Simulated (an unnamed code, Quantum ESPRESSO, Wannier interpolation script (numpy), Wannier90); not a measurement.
# free-standing triangular Cr monolayer, spacing 2.867 A: anisotropy of the anomalous Hall effect

The moments of free-standing triangular Cr monolayer, spacing 2.867 A are set along different axes. Does the Hall vector follow them, and does its size change?

Method: PBEsol, plane waves, spinors with spin–orbit coupling; Wannier interpolation on the unnamed code's states.

### Step 1. The starting structure

The cell holds 1 atom: 1 Cr. Cell: a = 2.867 Å, b = 2.867 Å, c = 14.000 Å, α = 90.0°, β = 90.0°, γ = 120.0°. model lattice. Vacuum lies along c.

 

### Step 2. Self-consistent run, the unnamed code

Anomalous and spin Hall currents need spin–orbit coupling here, so the states are spinors from the start. The run fixes the density and the energy scale for the windows of the Wannier step. With the coupling on, the direction of the moments lowers the symmetry and decides which components may be finite. A path through the zone is solved too, as a test for the model.

Starting order: parallel moments, majority spin along (0.00, 0.00, 1.00).

Input file input.yaml:

```yaml
crystal:
  lattice:
    - [2.867, 0.0, 0.0]
    - [-1.4335, 2.482895, 0.0]
    - [0.0, 0.0, 14.0]
  atoms:
    - { symbol: Cr, position: [0.0, 0.0, 0.5], spin: 2.5, spin_axis: [0.0, 0.0, 1.0] }
kpoints:
  mp_grid: { grid: [8, 8, 1] }
  band_path:
    path:
      - [0.0, 0.0, 0.0]
      - [0.4999999874, 1.69e-08, 0.0]
      - [0.3333333249, 0.3333333586, 0.0]
      - [0.0, 0.0, 0.0]
    npoints: 15
scf:
  occupations: { method: fermi_dirac, width: 0.05 }
  n_extra_bands: 14
  max_iter: 120
hamiltonian:
  xc: pbesol
  pseudopotentials: { kind: nc_fr }
magnetization:
  noncollinear: true
  spin_orbit: true
basis:
  ecutwfc: 1020.0
output:
  write_bands: true
  eigenvalues: true
checkpoint:
  write: ck
```

Run with:

```sh
dft run input.yaml --threads 2 --pin off --max-ram 6144MiB --backend cpu --events-out ev --progress --plain --runs-dir out
```

Numbers of over 12 decimals in the logs are rounded to 6 here.

What it wrote:

```text
Warning: basis.ecutwfc = 1020 eV is below the records' recommended 1278.935154 eV, and the density's cutoff is lower with it unless basis.ecutrho_ratio is high enough to keep the records' density cutoff: compare with a run at a higher cutoff
scf.n_extra_bands = 14 over 14 filled bands (N_el = 14.0): the run solves 28 bands
Engine: dft, aarch64-unknown-linux-gnu
Pseudopotentials: kind: nc_fr
[...]
k-point 0: bands = [... 10 lower, -2.8316, -2.5305, -2.4617, -1.4168, -1.4005, -1.3780, 0.0747, 0.3567, ... 10 higher]
  k-point 1: bands = [... 10 lower, -2.7149, -2.6486, -2.2758, -2.1950, -1.4448, -0.3602, 0.1497, 0.5368, ... 10 higher]
  k-point 2: bands = [... 10 lower, -2.8980, -2.7919, -2.3466, -1.7122, -1.5571, 0.1357, 0.1968, 1.0422, ... 10 higher]
  k-point 9: bands = [... 10 lower, -2.6346, -2.3693, -1.7915, -0.6290, 0.0361, 0.5817, 1.3295, 2.0635, ... 10 higher]
[key lines of the parts left out:]
SCF converged after 11 iterations
Magnetization: |M| = 4.5179 μB,  M = (-0.0000, +0.0000, +4.5179) μB
Free energy (F): -2416.129383 eV
Fermi energy:    -1.278760 eV
```

Run time: 31 s. Hardware: 2 threads of Arm Neoverse V2, shared host; peak memory 0.79 GiB.

Numbers from this step:

| Property | Result |
| --- | --- |
| Fermi energy | -1.279 eV |
| magnetization | 4.518 μB |

The run ends ferromagnetic, in the typed pattern.

The cutoff lies under the one recommended for these potentials, to save time; total energies need not be converged at it.

### Step 3. The Wannier set

The dense sums are done on a tight-binding model made from this coarse mesh. The frozen window covers the Fermi energy, where the model has to be best; the outer window reaches high to give the trial orbitals states to project on.

Trial orbitals: Cr 4s, Cr 4p and Cr 3d (18 spinor functions). The windows are counted from the Fermi energy of the run before: outer to 38.0 eV above it, frozen to 3.0 eV.

input.yaml, the sections that differ from step 2:

```yaml
kpoints:
  mp_grid: { grid: [8, 8, 1] }
checkpoint:
  read: ck
  post_process_only: true
output:
  wannier:
    kmesh: [6, 6, 1]
    projections:
      - { species: Cr, l: s, shell: 4 }
      - { species: Cr, l: p, shell: 4 }
      - { species: Cr, l: d, shell: 3 }
    seedname: w
    disentanglement:
      window: [-6.67, 36.72]
      frozen_window: [-6.67, 1.72]
      conv_tol: 1.0e-07
      mix: 0.5
    minimise: true
    conv_tol: 1.0e-05
    max_iter: 1500
    write_tb: true
    ahc: { kmesh: [18, 18, 1], sigma_tolerance_s_per_cm: 50.0 }
# crystal, scf, hamiltonian, magnetization, basis: as in step 2
```

What it wrote:

```text
[...]
Cr: the file doesn't list 4p, so it is added from the neutral free atom
[...]
Crystal: 1 atoms, lattice volume = 99.658 Å³
Basis set: ecut = 1020 eV, 7399 PW (Γ)
Bands: 28, of which v1, the nominal top of the filled ones, is band 14 counted from 1 (13 counted from 0)
Symmetry: 12 space group operations + 12 with time reversal
[...]
k-points: 10 of 64 (time reversal used)
[...]
k-point 2: bands = [... 10 lower, -2.8980, -2.7919, -2.3466, -1.7122, -1.5571, 0.1357, 0.1968, 1.0422, ... 10 higher]
  k-point 9: bands = [... 10 lower, -2.6346, -2.3693, -1.7915, -0.6290, 0.0361, 0.5817, 1.3295, 2.0635, ... 10 higher]
Wannier search: line search 1 of at most 1500: gauge-dependent spread (as the search counts it) 10.5751076 Å², largest recent change 3.2e0 Å² and fall left 1.0e-1 Å² against conv_tol 1.0e-5 Å², 0 stops escaped
[key lines of the parts left out:]
Magnetization: |M| = 4.5179 μB,  M = (-0.0000, +0.0000, +4.5179) μB
Free energy (F): -2416.129383 eV
Fermi energy:    -1.278760 eV
```

The job ended after 5.1 min (2 threads; peak memory 2.5 GiB; 10 min of CPU time).

Read from the output:

* gauge-invariant spread: 15.43 Å²
* total spread: 19.73 Å²
* line searches of the spread: 51
* subspace iterations: 106
* mean miss of frozen states between mesh points: 0.01194 eV

### Step 4. Sums over the zone

The Berry curvature peaks sharply where spin–orbit coupling splits states near the Fermi energy, so the sum is repeated on finer meshes, and a temperature smooths the occupation step.

A script picks the subspace from the projections, lowers the spread by a short descent, and takes spin and orbital operators from the orthonormalised projections. Pairs of states closer than 0.02 eV are damped in the spin and orbital sums (the key broadening serves the optics alone). Meshes are rounded to multiples of the Wannier mesh, and the results are averaged over the point group, which imposes its zeros and equalities. The tops of the windows are set anew from the energies on the Wannier mesh. The key l_leaves_out drops the listed p shells from the orbital operator. The cell holds 14.0 Å along the normal, vacuum included. Logs give S/cm of that cell; tables and results give the sheet's conductance, and components with a current or field along the normal have no meaning. The axis is that of the majority spin, which the programs print as a positive magnetization.

Input file berry.in:

```
seed = w
model = projections
fermi_energy = -1.27876
temperature = 200
threads = 2
electrons = 6
moments = -0.000 0.000 3.521
meshes = 66 66 1  138 138 1  210 210 1
reduce_mesh = true
outer_window = -6.67 36.42
frozen_window = -6.67 1.72
subspace_iterations = 15
spread_steps = 150
start = atomic
l_leaves_out = 2  # p shells of the metals
broadening = 0.1
plane = -0.5 -0.5 -0.0  1 0 0  0 1 0
plane_points = 61
node_window = 0.2
node_mesh = 14
tight_binding_limit = true
bands_file = bands.tsv
path = 0 0 0  0.49999999 1.69e-08 0  0.33333332 0.33333336 0  0 0 0
check_window = 1.5
```

Run with:

```sh
python berry.py berry.in
```

What it wrote:

```text
Wannier interpolation of Berry-phase quantities

 bands 139, functions 18, k-points 36 (6 6 1), neighbours 8
 states in the outer window: 101 to 128; frozen: 9 to 12
 subspace: Omega_I = 15.4051 A^2 after 15 iterations; least singular value of the projections 7.35e-02; spread descent 150 steps; share on the trial orbitals 0.9480
 total spread 20.5485 A^2
   n      centre (A)                     spread (A^2)
   1   -0.1353   -0.1366    6.0827     1.6836
   2   -0.0515    0.0502    5.9964     1.4007
   3   -0.1324   -0.1338    7.9213     1.6866
   4   -0.0472    0.0459    8.0125     1.4007
   5    0.6593   -0.0786    6.9914     1.2584
   6    0.6590    0.1445    6.9757     1.2524
[...]
sums are averaged over 24 operations of the point group (12 with time reversal)
 Fermi level of the model for 6 electrons at 200 K: -1.3193 eV (-41 meV from the typed one)

 bands on the path within 1.5 eV of the Fermi level: miss against the run's own, r.m.s. 13.7 meV, largest 82 meV (498 levels)
 model ready after 5 s

 anomalous Hall conductivity at the Fermi level (S/cm)
   mesh            T = 0: yz          zx          xy    |  T: yz          zx          xy       seconds   points summed
   66   66    1          0.0         0.0       -73.0  |         0.0         0.0       -96.2       1.1      4356
  138  138    1          0.0         0.0       -72.1  |         0.0         0.0       -97.5       0.5      2016
  210  210    1          0.0         0.0       -83.4  |         0.0         0.0       -94.7       1.1      4320
 mesh 66 66 1: spin Hall z:xy x:yz y:zx      41.6       1.1       0.8; orbital     498.5     -93.8     143.3; Nernst   0.000   0.000  -0.505
 mesh 138 138 1: spin Hall z:xy x:yz y:zx      40.5       1.1       0.7; orbital     506.1     -93.7     140.9; Nernst   0.000   0.000  -0.710
 mesh 210 210 1: spin Hall z:xy x:yz y:zx      40.0       1.1       0.7; orbital     506.1     -93.7     141.2; Nernst   0.000   0.000  -0.605
 without the off-diagonal position elements, mesh 138 138 1, at T:         0.0         0.0       -99.9
 largest part removed by the averaging on the shifted mesh 66 66 1 (noise of model and mesh): ahc 0, shc 0, ohc 5

 at the Fermi level, T = 200 K: states below 6.000, density of states 0.908 /eV a cell
 anomalous Nernst conductivity yz zx xy (A/(m K)):     0.000     0.000    -0.605
 plasma energies xx yy zz (eV):    2.851    2.851    0.000
 spin moment of the model (muB):    0.000    0.000    4.534
 orbital moment about the atoms (muB):   0.0000   0.0000  -0.0210
 spin Hall conductivity ((hbar/e) S/cm); rows current, columns field
   x         0.0        0.0        0.0
             0.0        0.0        1.1
             0.0       -0.7        0.0
   y         0.0        0.0       -1.1
             0.0        0.0        0.0
             0.7        0.0        0.0
   z         0.0       40.0        0.0
           -40.0        0.0        0.0
             0.0        0.0        0.0
 orbital (atom-centred) Hall conductivity ((hbar/e) S/cm); rows current, columns field
   x         0.0        0.0        0.0
             0.0        0.0      -93.7
             0.0     -141.2        0.0
   y         0.0        0.0       93.7
             0.0        0.0        0.0
           141.2        0.0        0.0
   z         0.0      506.1        0.0
          -506.1        0.0        0.0
             0.0        0.0        0.0
[...]
curvature map on 61 x 61 points: largest |Omega| x y z (A^2)        0.0        0.0       96.5

 touching points of neighbouring bands within 0.2 eV: 2 found (0 s; the search isn't exhaustive)
    k (fractional)              lower band  E-EF (eV)  Chern number
   0.0821   0.4675   0.0000        5      -0.107 line or unresolved
   0.4778   0.0810   0.0000        5      -0.113 line or unresolved

 done after 9 s
```

Wall time 9.5 s (2 threads); peak memory 0.45 GiB.

Counting electrons on the dense mesh moves the Fermi energy by -41 meV from the typed one; the mesh and smearing of the self-consistent run and the miss of the model all enter. All sums of the script use the moved value.

The model follows the run's bands within 1.5 eV of the Fermi energy to 14 meV r.m.s. and 82 meV at worst, inside the 50 and 400 meV that were set as limits.

On the meshes from coarse to fine the Hall conductance at 200 K reads -0.348, -0.352 and -0.342 e²/h. The last step changes it by about 3 %, so at the Fermi energy the sum has settled for this model.

On the meshes from coarse to fine the spin Hall component z:xy at 200 K reads 0.150, 0.146 and 0.145 (hbar/e) e²/h. The last step changes it by about 1 %, so at the Fermi energy the sum has settled for this model.

T = 200 K, mesh [210, 210, 1]. The anomalous Hall conductivity, xy by shift of the Fermi energy, zero at the neutral filling:

```
shift of the Fermi energy (eV)  anomalous Hall conductivity, xy (e²/h)
                         -1.50                                  -0.005
                         -1.40                                   0.672
                         -1.35                                    1.12
                         -1.25                                    0.64
                         -1.20                                   0.905
                         -1.10                                    0.52
                         -1.00                                   0.167
                         -0.95                                   -0.12
                         -0.85                                   0.058
                         -0.75                                   0.048
                         -0.70                                   0.086
                         -0.60                                   0.187
                         -0.55                                  -0.351
                         -0.45                                  -0.308
                         -0.35                                  -0.089
                         -0.30                                  -0.095
                         -0.20                                  -0.176
                         -0.10                                  -0.754
                         -0.05                                  -0.709
                          0.00                                  -0.342
                          0.05                                  -0.219
                          0.10                                  -0.181
                          0.20                                  -0.172
                          0.30                                  -0.216
                          0.35                                   -0.28
                          0.45                                   -1.11
                          0.55                                  -0.707
                          0.60                                  -0.343
                          0.70                                  -0.183
                          0.75                                  -0.175
                          0.85                                  -0.509
                          0.95                                  -0.087
                          1.00                                   0.048
                          1.10                                    0.11
                          1.20                                  -0.024
                          1.25                                  -0.027
                          1.35                                  -0.043
                          1.40                                  -0.114
                          1.50                                  -0.213
```

T = 200 K, mesh [210, 210, 1]. The spin Hall conductivity, z:xy by shift of the Fermi energy, zero at the neutral filling:

```
shift of the Fermi energy (eV)  spin Hall conductivity, z:xy ((hbar/e) e²/h)
                         -1.50                                        -0.108
                         -1.35                                        -0.452
                         -1.20                                        -0.438
                         -1.05                                        -0.143
                         -0.95                                        -0.066
                         -0.80                                        -0.026
                         -0.65                                        -0.076
                         -0.50                                         0.056
                         -0.35                                         0.016
                         -0.20                                          0.08
                         -0.05                                         0.263
                          0.00                                         0.145
                          0.05                                         0.096
                          0.20                                         0.072
                          0.35                                         0.115
                          0.50                                         0.562
                          0.65                                          0.08
                          0.80                                        -0.031
                          0.95                                        -0.033
                          1.05                                         0.103
                          1.20                                         0.008
                          1.35                                         0.014
                          1.50                                         0.068
```

### Step 5. SCF on spinors, the unnamed code

The moments are set along another axis, and the chain is run anew.

Starting order: parallel moments, majority spin along (1.00, 0.00, 0.00).

input.yaml, the sections that differ from step 3:

```yaml
crystal:
  lattice:
    - [2.867, 0.0, 0.0]
    - [-1.4335, 2.482895, 0.0]
    - [0.0, 0.0, 14.0]
  atoms:
    - { symbol: Cr, position: [0.0, 0.0, 0.5], spin: 2.5, spin_axis: [1.0, 0.0, 0.0] }
kpoints:
  mp_grid: { grid: [8, 8, 1] }
  band_path:
    path:
      - [0.0, 0.0, 0.0]
      - [0.4999999874, 1.69e-08, 0.0]
      - [0.3333333249, 0.3333333586, 0.0]
      - [0.0, 0.0, 0.0]
    npoints: 15
output:
  write_bands: true
  eigenvalues: true
checkpoint:
  write: ck
# scf, hamiltonian, magnetization, basis: as in step 3
```

Run with:

```sh
dft run input.yaml --threads 2 --pin off --max-ram 6144MiB --backend cpu --events-out ev --progress --plain --runs-dir out
```

What it wrote:

```text
[...]
Crystal: 1 atoms, lattice volume = 99.658 Å³
Basis set: ecut = 1020 eV, 7399 PW (Γ)
Bands: 28, of which v1, the nominal top of the filled ones, is band 14 counted from 1 (13 counted from 0)
Symmetry: 4 space group operations + 4 with time reversal
[...]
k-points: 21 of 64
Projection manifold: j_resolved (fully-relativistic pseudo-atomic orbitals)
[...]
k-point 0: bands = [... 10 lower, -2.8321, -2.4968, -2.4967, -1.4006, -1.3969, -1.3962, 0.0748, 0.3565, ... 10 higher]
  k-point 1: bands = [... 10 lower, -2.7145, -2.6477, -2.2795, -2.1933, -1.4444, -0.3598, 0.1498, 0.5378, ... 10 higher]
  k-point 2: bands = [... 10 lower, -2.8981, -2.7926, -2.3451, -1.7159, -1.5548, 0.1371, 0.1969, 1.0448, ... 10 higher]
  k-point 20: bands = [... 10 lower, -3.0056, -2.1296, -1.8680, -0.7354, -0.4343, 0.3892, 0.5618, 1.6694, ... 10 higher]
[key lines of the parts left out:]
SCF converged after 11 iterations
Magnetization: |M| = 4.5185 μB,  M = (+4.5185, +0.0000, +0.0000) μB
Free energy (F): -2416.129207 eV
Fermi energy:    -1.278925 eV
```

It took 42 s on 2 threads; peak memory 0.86 GiB.

This step gave:

* Fermi energy: -1.279 eV
* magnetization: 4.518 μB

The run ends ferromagnetic, in the typed pattern.

[end of part 1 of 2]

[Logs and program files are shortened in this print: banners, set-up blocks, solver, clock and traceback lines can be left out without a mark of their own.]

[Logs are printed without paths, hosts, clocks, repeated set-up lines and the standing remarks that a program may print on its own settings, such as how far it seeks lower states.]

[Hosts, paths, dates, database ids (printed as entryN), source tags and the programs' standing remarks are cut or masked in the printed files.]

[Where a cell is said to come from a database of computed structures, the database is the Materials Project.]

[Lattice constants of own cells that a recipe calls measured were typed without a cited source.]

[This study's Quantum ESPRESSO runs used version 7.5.]
